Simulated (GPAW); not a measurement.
**Mo2NO2 MXene monolayer: simulated STM images**

The cell holds 5 atoms: 2 O, 2 Mo and 1 N. Its edges and angles: a = 2.813 Å, b = 2.813 Å, c = 21.392 Å, α = 90.0°, β = 90.0°, γ = 120.0°. Vacuum lies along c.

| Property | Result |
| --- | --- |
| method | GPAW, PAW setups; slab in vacuum (and 1 further level or step) |
| program | GPAW 26.7.0 |
| settings of one run | mode pw, cutoff 500 eV, PBE, k mesh (12, 12), fermi-dirac smearing, smearing width 0.05 eV, nbands 160, dipole on, probe 5.8 Å, height 3 Å, vac 8 Å, STM (-1, 1) V |
| cost | 2 runs, 26 min in all on 1 thread of Arm Neoverse V1, shared host (the runs of this entry) |
| notes | This run has no spin polarisation, although Mo can carry a moment. The images are of Tersoff-Hamann type: an s-wave tip, no tip-sample forces, heights closer than in a microscope. The cell holds an odd number of electrons, so without spin polarisation it must come out metallic and without a moment, whatever its true state. The layer’s cell and atoms come from the relaxation; spin-orbit coupling and temperature are left out. |
| work function, upper and lower face | 6.997 and 6.989 eV |
| dipole along the normal | -3.3e-4 e Å |
| corrugation at -1 V | 0.178 Å as printed, 0.14 Å or less without short-wave noise |
| corrugation at 1 V | 0.317 Å as printed, 0.20 Å or less without short-wave noise |

At -1 V and 1 V GPAW's map carries short-wave noise, which can't be real at this height: without waves under 1.5 Å it spans 0.14 Å against 0.18 Å printed and 0.20 Å against 0.32 Å printed. The reading below uses the filtered value, which may still be too high. The corrugation at constant current is largest at 1 V, where the tip height varies by 0.20 Å over the cell. Negative sample bias images filled states, positive bias empty ones.

[Hosts, paths, dates, database ids (printed as entryN), source tags and the programs' standing remarks are cut or masked in the printed files.]
